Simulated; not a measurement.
## Te on Au(110): change of the work function

Aim: the work function of Au(110) at several coverages of Te (longbridge site), and the dipole that each adsorbate carries.

Program: an electronic-structure code. Level of theory: plane-wave DFT, PBE, built-in PAW. Results are calculated unless marked as measured.

Report form: the programs' logs are mostly left out.

**1. The structure**

The cell holds 5 atoms: 5 Au. Cell: a = 4.080 Å, b = 2.885 Å, c = 23.770 Å, α = 90.0°, β = 90.0°, γ = 90.0°. Vacuum lies along c.

**2. The clean slab**

The bare slab comes first, as the zero from which every change is counted. The two lowest layers are held at bulk places and the upper ones relax. The dipole correction removes the false field that a one-sided slab makes across the periodic vacuum, so each face gets a flat vacuum level of its own.

The input, input.yaml:

```yaml
crystal:
  lattice:
    - [4.08, 0.0, 0.0]
    - [0.0, 2.8849956672, 0.0]
    - [0.0, 0.0, 23.7699913345]
  atoms:
    - { symbol: Au, position: [0.0, 0.0, 0.3786286614] }
    - { symbol: Au, position: [0.5, 0.5, 0.4393143307] }
    - { symbol: Au, position: [0.0, 0.0, 0.5] }
    - { symbol: Au, position: [0.5, 0.5, 0.5606856693] }
    - { symbol: Au, position: [0.0, 0.0, 0.6213713386] }
kpoints:
  mp_grid: { grid: [7, 10, 1] }
hamiltonian:
  xc: pbe
scf:
  occupations: { method: fermi_dirac, width: 0.1 }
  convergence: { dr2_threshold: 1.0e-08 }
efield:
  axis: 3
  dipole_correction: true
  ramp_position: 0.97
  ramp_width: 0.06
relax:
  f_tol: 0.02
  max_steps: 60
  constraints: [{ sites: [0, 1] }]
output:
  write_potential: true
  write_density: true
  volumetric_format: npy
```

Command:

```console
$ dft run input.yaml --threads 4 --pin off --max-ram 12288MiB --backend cpu --events-out ev --progress --plain --runs-dir out
```

Wall time 34 s (4 threads of Arm Neoverse V1, shared host); peak memory 0.66 GiB.

The steps of the relaxation:

```csv
step,energy less that of the first step (eV),largest force component (eV/Å)
1,0.0000,0.7127
2,-0.0758,0.0951
3,-0.0806,0.0295
4,-0.0809,0.0024
```

The run keeps the 4 symmetry operations that it works with, so distortions that break them were not tested.

The atoms that moved most (Å):

| atom | dx | dy | dz | length |
| --- | --- | --- | --- | --- |
| Au4 | 0.000 | 0.000 | 0.241 | 0.241 |
| Au5 | 0.000 | 0.000 | 0.164 | 0.164 |
| Au3 | 0.000 | 0.000 | 0.097 | 0.097 |

Numbers from this step:

```yaml
energy_at_zero_smearing: -65745.2982 eV
work_function_upper_face: 4.995 eV
dipole_along_the_normal: 7.77e-4 e·Å
```

Running mean over 1.442 Å of the planar mean; the ramp of the sawtooth is left out. The electron's electrostatic potential energy less the Fermi level by z:

```csv
z (Å),electron's electrostatic potential energy less the Fermi level (eV)
3.0,5.01
3.5,5.01
4.0,5.01
4.5,5.01
5.0,5.01
5.5,5.00
6.0,4.99
6.5,4.94
7.0,4.74
7.5,3.82
8.0,0.740
8.5,-3.68
9.0,-6.98
9.5,-8.05
10.0,-8.25
10.5,-8.07
11.0,-7.71
11.5,-7.71
12.0,-7.77
12.5,-7.36
13.0,-7.39
13.5,-8.19
14.0,-8.87
14.5,-8.65
15.0,-7.03
15.5,-3.18
16.0,1.25
16.5,4.05
17.0,4.77
17.5,4.94
18.0,4.98
18.5,4.99
19.0,4.99
19.5,4.99
20.0,4.99
20.5,4.99
```

The relaxation took 4 steps and lowered the energy by 0.081 eV; the largest force on the free atoms ends at 0.0024 eV/Å.

The work function of the upper face is 4.99 eV.

**3. The covered slab, k-mesh 4×5×1, coverage 0.25 ML**

System of this step: Te/Au(110). The cell holds 21 atoms: 20 Au and 1 Te. Its edges and angles: a = 8.160 Å, b = 5.770 Å, c = 25.962 Å, α = 90.0°, β = 90.0°, γ = 90.0°. Vacuum lies along c.

The clean slab as it ended is repeated in the plane and the adsorbate is set on one face; the cell's size fixes the coverage, and the k-mesh shrinks with it to keep the sampling density about even. Adsorbate and upper layers relax, since the dipole depends on the height.

The input, input.yaml:

```yaml
crystal:
  lattice:
    - [8.16, 0.0, 0.0]
    - [0.0, 5.7699913344, 0.0]
    - [0.0, 0.0, 25.9622442327]
  atoms:
    - { symbol: Au, position: [0.0, 0.0, 0.3466572427] }
    - { symbol: Au, position: [0.25, 0.25, 0.4022186118] }
    - { symbol: Au, position: [0.0, 0.0, 0.461507443] }
    - { symbol: Au, position: [0.25, 0.25, 0.5226333043] }
    - { symbol: Au, position: [0.0, 0.0, 0.575203262] }
    - { symbol: Au, position: [0.0, 0.5, 0.3466572427] }
    - { symbol: Au, position: [0.25, 0.75, 0.4022186118] }
    - { symbol: Au, position: [0.0, 0.5, 0.461507443] }
    - { symbol: Au, position: [0.25, 0.75, 0.5226333043] }
    - { symbol: Au, position: [0.0, 0.5, 0.575203262] }
    - { symbol: Au, position: [0.5, 0.0, 0.3466572427] }
    - { symbol: Au, position: [0.75, 0.25, 0.4022186118] }
    - { symbol: Au, position: [0.5, 0.0, 0.461507443] }
    - { symbol: Au, position: [0.75, 0.25, 0.5226333043] }
    - { symbol: Au, position: [0.5, 0.0, 0.575203262] }
    - { symbol: Au, position: [0.5, 0.5, 0.3466572427] }
    - { symbol: Au, position: [0.75, 0.75, 0.4022186118] }
    - { symbol: Au, position: [0.5, 0.5, 0.461507443] }
    - { symbol: Au, position: [0.75, 0.75, 0.5226333043] }
    - { symbol: Au, position: [0.5, 0.5, 0.575203262] }
    - { symbol: Te, position: [0.25, 0.0, 0.6533427573] }
kpoints:
  mp_grid: { grid: [4, 5, 1] }
hamiltonian:
  xc: pbe
scf:
  occupations: { method: fermi_dirac, width: 0.1 }
  convergence: { dr2_threshold: 1.0e-08 }
efield:
  axis: 3
  dipole_correction: true
  ramp_position: 0.97
  ramp_width: 0.06
relax:
  f_tol: 0.02
  max_steps: 60
  constraints: [{ sites: [0, 1, 5, 6, 10, 11, 15, 16] }]
output:
  bader: true
  dos: { projected: true, e_range: [-8, 4] }
  write_potential: true
  write_density: true
  volumetric_format: npy
  elf: true
```

It took 10 min on 4 threads; peak memory 6.3 GiB; 40 min of CPU time.

The steps of the relaxation:

```
step  energy less that of the first step (eV)  largest force component (eV/Å)
   1                                   0.0000                          1.4676
   2                                  -0.3481                          0.3564
   3                                  -0.3782                          0.3865
   4                                  -0.3947                          0.0507
   5                                  -0.3965                          0.0232
   6                                  -0.3967                          0.0028
```

Forces are held to the 4 operations that the run works with; a distortion that breaks them can't arise in this run.

The atoms that moved most (Å):

```
atom      dx      dy      dz  length
Te21   0.000   0.000  -0.196   0.196
 Au4   0.000   0.009  -0.179   0.179
 Au9   0.000  -0.009  -0.179   0.179
Au14   0.000  -0.016   0.154   0.155
Au19   0.000   0.016   0.154   0.155
Au15  -0.041   0.000   0.128   0.134
 Au5   0.041   0.000   0.128   0.134
Au10   0.103   0.000   0.034   0.108
```

Final coordinates:

```cif
data_structure
_symmetry_space_group_name_H-M 'P 1'
_symmetry_Int_Tables_number 1
_cell_length_a 8.1600
_cell_length_b 5.7700
_cell_length_c 25.9622
_cell_angle_alpha 90.000
_cell_angle_beta 90.000
_cell_angle_gamma 90.000
_cell_volume 1222.38
loop_
_atom_site_label
_atom_site_type_symbol
_atom_site_fract_x
_atom_site_fract_y
_atom_site_fract_z
_atom_site_occupancy
Au1 Au 0.00000 0.00000 0.34666 1
Au2 Au 0.25000 0.25000 0.40222 1
Au3 Au 0.99258 0.00000 0.46302 1
Au4 Au 0.25000 0.25156 0.51575 1
Au5 Au 0.00499 0.00000 0.58012 1
Au6 Au 0.00000 0.50000 0.34666 1
Au7 Au 0.25000 0.75000 0.40222 1
Au8 Au 0.98785 0.50000 0.46298 1
Au9 Au 0.25000 0.74844 0.51575 1
Au10 Au 0.01259 0.50000 0.57652 1
Au11 Au 0.50000 0.00000 0.34666 1
Au12 Au 0.75000 0.25000 0.40222 1
Au13 Au 0.50742 0.00000 0.46302 1
Au14 Au 0.75000 0.24725 0.52857 1
Au15 Au 0.49501 0.00000 0.58012 1
Au16 Au 0.50000 0.50000 0.34666 1
Au17 Au 0.75000 0.75000 0.40222 1
Au18 Au 0.51215 0.50000 0.46298 1
Au19 Au 0.75000 0.75275 0.52857 1
Au20 Au 0.48741 0.50000 0.57652 1
Te21 Te 0.25000 0.00000 0.64579 1
```

Numbers from this step:

```
energy at zero smearing        : -269961.8342 eV
work function, upper face      : 4.926 eV
work function, lower face      : 4.971 eV
dipole along the normal        : 0.01160 e·Å
step between the vacuum levels : -0.04458 eV
```

Running mean over 1.442 Å of the planar mean; the ramp of the sawtooth is left out. Table of electron's electrostatic potential energy less the Fermi level by z:

z (Å), electron's electrostatic potential energy less the Fermi level (eV) and a bar from the least value:
```
      3.5       4.97 ##############################
      4.0       4.97 ##############################
      4.5       4.97 ##############################
      5.0       4.97 ##############################
      5.5       4.97 ##############################
      6.0       4.95 ##############################
      6.5       4.90 ##############################
      7.0       4.70 #############################
      7.5       3.81 ###########################
      8.0       0.69 ####################
      8.5      -3.73 ##########
      9.0      -7.04 ###
      9.5      -8.09 
     10.0      -8.27 
     10.5      -7.98 #
     11.0      -7.45 ##
     11.5      -7.47 ##
     12.0      -7.95 #
     12.5      -7.85 #
     13.0      -7.70 #
     13.5      -7.83 #
     14.0      -8.16 
     14.5      -8.18 
     15.0      -7.48 ##
     15.5      -4.59 ########
     16.0      -0.54 ##################
     16.5       2.39 ########################
     17.0       3.33 ##########################
     17.5       3.76 ###########################
     18.0       4.20 ############################
     18.5       4.71 #############################
     19.0       4.87 ##############################
     19.5       4.91 ##############################
     20.0       4.92 ##############################
     20.5       4.93 ##############################
     21.0       4.93 ##############################
     21.5       4.93 ##############################
     22.0       4.93 ##############################
     22.5       4.93 ##############################
```

The density of states has structure finer than the step of the table below, so its rows give means over 0.25 eV, whole bins alone (the curve runs from -8 to 1.98 eV). Peaks (eV: height): -4.750: 116, -4.510: 65.0, -4.060: 68.0, -3.970: 85.2, -3.850: 68.3, -2.680: 62.8, -2.140: 73.4.

Density of states against energy, zero at the Fermi level; means over each step:

```
energy (eV)  density of states (states/eV a cell)
      -7.75                                  2.52
      -7.50                                  1.99
      -7.25                                  2.25
      -7.00                                  4.64
      -6.75                                  8.17
      -6.50                                  7.96
      -6.25                                  21.1
      -6.00                                  24.1
      -5.75                                  34.6
      -5.50                                  34.4
      -5.25                                  35.6
      -5.00                                  33.4
      -4.75                                  54.8
      -4.50                                  48.2
      -4.25                                  34.2
      -4.00                                  60.6
      -3.75                                  48.6
      -3.50                                  41.0
      -3.25                                  46.0
      -3.00                                  51.3
      -2.75                                  45.7
      -2.50                                  50.7
      -2.25                                  56.4
      -2.00                                  52.6
      -1.75                                  34.5
      -1.50                                  15.1
      -1.25                                  7.36
      -1.00                                  11.9
      -0.75                                  6.22
      -0.50                                  5.75
      -0.25                                  9.29
       0.00                                  5.66
       0.25                                  8.89
       0.50                                  7.70
       0.75                                  6.16
       1.00                                  7.97
       1.25                                  6.78
       1.50                                  7.42
       1.75                                  7.57
```

Projected DOS per atom over height of the atomic layer and energy from the Fermi level. Layers: Au4 Au4 Au4 Au4 Au4 Te from below.

Ten even steps from '0' (0.02 states/eV) to '9' (3.79 states/eV), each cell a mean:
```
000001
000000
000001
000001
000003
000003
000004
111112
765440
964671
755561
745571
656571
556561
575661
253541
255530
135420
022200
010100
000000
000000
```
Columns: height of the atomic layer (Å) from 9 to 16.8 (not evenly spaced); rows upwards: energy from the Fermi level (eV) from -7.96 to 1.95.

ELF in the ca plane at fractional y = 0.000, with atoms of Au and Te within 0.2 Å of it. It is the smooth field of the valence electrons, not physical close to the nuclei.

Ten even steps from '0' (0.00) to '9' (0.74), each cell a mean:
```
46788642257987522368876432100000000000000000
35676532236775322245664321000000000000000000
23444322223443222233443221000000000000000000
12222222222222222322222110000000000000000000
01112222221111222222110000000000000000000000
00112222221111222222110000000000000000000000
11222222222222222322211100000000000000000000
23333222223333222322333210000000000000000000
34565422235664322234554321000000000000000000
45787632247886422357775431000000000000000000
46898642257997522468986432110000000000000000
46788642257886422468975444332100000000000000
35676532235665322357754566765320000000000000
23444322223433222234445666798631000000000000
12222222222222222222356544689852100000000000
01112222221112222211355200379963100000000000
00111222221112222211355200279963100000000000
11222222221122222222356422589863100000000000
23333222222332222233446656789742000000000000
34565422234554322346644667787521000000000000
45787632246776422467874445543210000000000000
46898642257997522478986432211000000000000000
```
Columns run along c (16.0 Å, from fractional 0.30 to 0.92 of the cell), rows up along a (8.2 Å). Atoms in or near the plane, at fractional coordinates: Au at (0.35, 0.00), Au at (0.46, 0.99), Au at (0.58, 0.00), Au at (0.35, 0.50), Au at (0.46, 0.51), Au at (0.58, 0.50), Te at (0.65, 0.25).

Valence density in the ca plane at fractional y = 0.000, with atoms of Au and Te within 0.2 Å of it. It is the smooth field of the valence electrons, not physical close to the nuclei.

Ten steps, logarithmic in the rise over the least value, from '0' (0 e/Å³) to '9' (14 e/Å³), each cell a mean:
```
36899632258997422378985210000000000000000000
24677421236776321246763100000000000000000000
12343221123443211223331000000000000000000000
01111111112221112221110000000000000000000000
00011122211111122211100000000000000000000000
00001122211111122211000000000000000000000000
00111122211111122211100000000000000000000000
01222211122332211222221000000000000000000000
13565321235664211235542100000000000000000000
25888632247987422368874210000000000000000000
36999732258998522479986310000000000000000000
26899632247997422479985311000000000000000000
24677521235765311357764321100000000000000000
12343221122332211234443333211000000000000000
00111111111111111112223466431000000000000000
00011122211111222111123799732100000000000000
00001122211111222111124799742100000000000000
00111122111111121111123688631000000000000000
01222211112222111123333444321000000000000000
13565321124554211246653322210000000000000000
25788632246886322368985311100000000000000000
36999742258998522479996310000000000000000000
```
Columns run along c (16.0 Å, from fractional 0.30 to 0.92 of the cell), rows up along a (8.2 Å). Atoms in or near the plane, at fractional coordinates: Au at (0.35, 0.00), Au at (0.46, 0.99), Au at (0.58, 0.00), Au at (0.35, 0.50), Au at (0.46, 0.51), Au at (0.58, 0.50), Te at (0.65, 0.25).

Electrostatic potential energy in the ca plane at fractional y = 0.000, with atoms of Au and Te within 0.2 Å of it. With pseudopotentials it is smooth inside the atoms' cores, unlike the true potential.

Ten even steps from '0' (-47 eV) to '9' (7 eV), each cell a mean:
```
83000279850001689720004899999999999999999999
96312689973114799862247999999999999999999999
98777899987667999987789999999999999999999999
99999999999999999999999999999999999999999999
99999999999999999999999999999999999999999999
99999999999999999999999999999999999999999999
99999999999999999999999999999999999999999999
99888999998888999998899999999999999999999999
98545799985336899975468999999999999999999999
85100489861002699830016899999999999999999999
83000279850000589710003899999999999999999999
83000279861001699720004899999999999999999999
96312689985225899851126888999999999999999999
98777899998778999987678766789999999999999999
99999999999999999999987577579999999999999999
99999999999999999999985899858999999999999999
99999999999999999999985999958999999999999999
99999999999999999999986699768999999999999999
99888999999889999998887666689999999999999999
98545799987557899874357888899999999999999999
85100489972003799730005899999999999999999999
83000279850000589610003899999999999999999999
```
Columns run along c (16.0 Å, from fractional 0.30 to 0.92 of the cell; values clipped at the 3rd and 97th percentile), rows up along a (8.2 Å). Atoms in or near the plane, at fractional coordinates: Au at (0.35, 0.00), Au at (0.46, 0.99), Au at (0.58, 0.00), Au at (0.35, 0.50), Au at (0.46, 0.51), Au at (0.58, 0.50), Te at (0.65, 0.25).

The relaxation took 6 steps and lowered the energy by 0.40 eV; the largest force on the free atoms ends at 0.0028 eV/Å.

By hand: a sheet of dipoles makes a step −p/(ε₀A) in the electron's potential. With e/ε₀ = 180.95 V·Å, p = 0.01160 e·Å and A = 47.08 Å², that is −180.95 × (0.01160) / 47.08 = -0.045 eV, and the two vacuum levels of the run differ by -0.045 eV.

The covered face has 4.93 eV, -0.07 eV against the clean one; the bare back face has moved by -0.04 eV, a measure of how thin the slab is.

(Part 1 of 3 ends here.)

[Logs are printed without paths, hosts, clocks, repeated set-up lines and the standing remarks that a program may print on its own settings, such as how far it seeks lower states.]

[Hosts, paths, dates, database ids (printed as entryN), source tags and the programs' standing remarks are cut or masked in the printed files.]

[Maps of the electrostatic potential energy from the program leave out the sawtooth potential of an applied field or a dipole correction, so their vacuum need not be flat; planar profiles and work functions include it.]

[The density of states shown here was stored with 400 of the rows of the run's finer table, so its peaks can read low, often by over a quarter, or be missed, and its means over a window can be off by a tenth or more.]
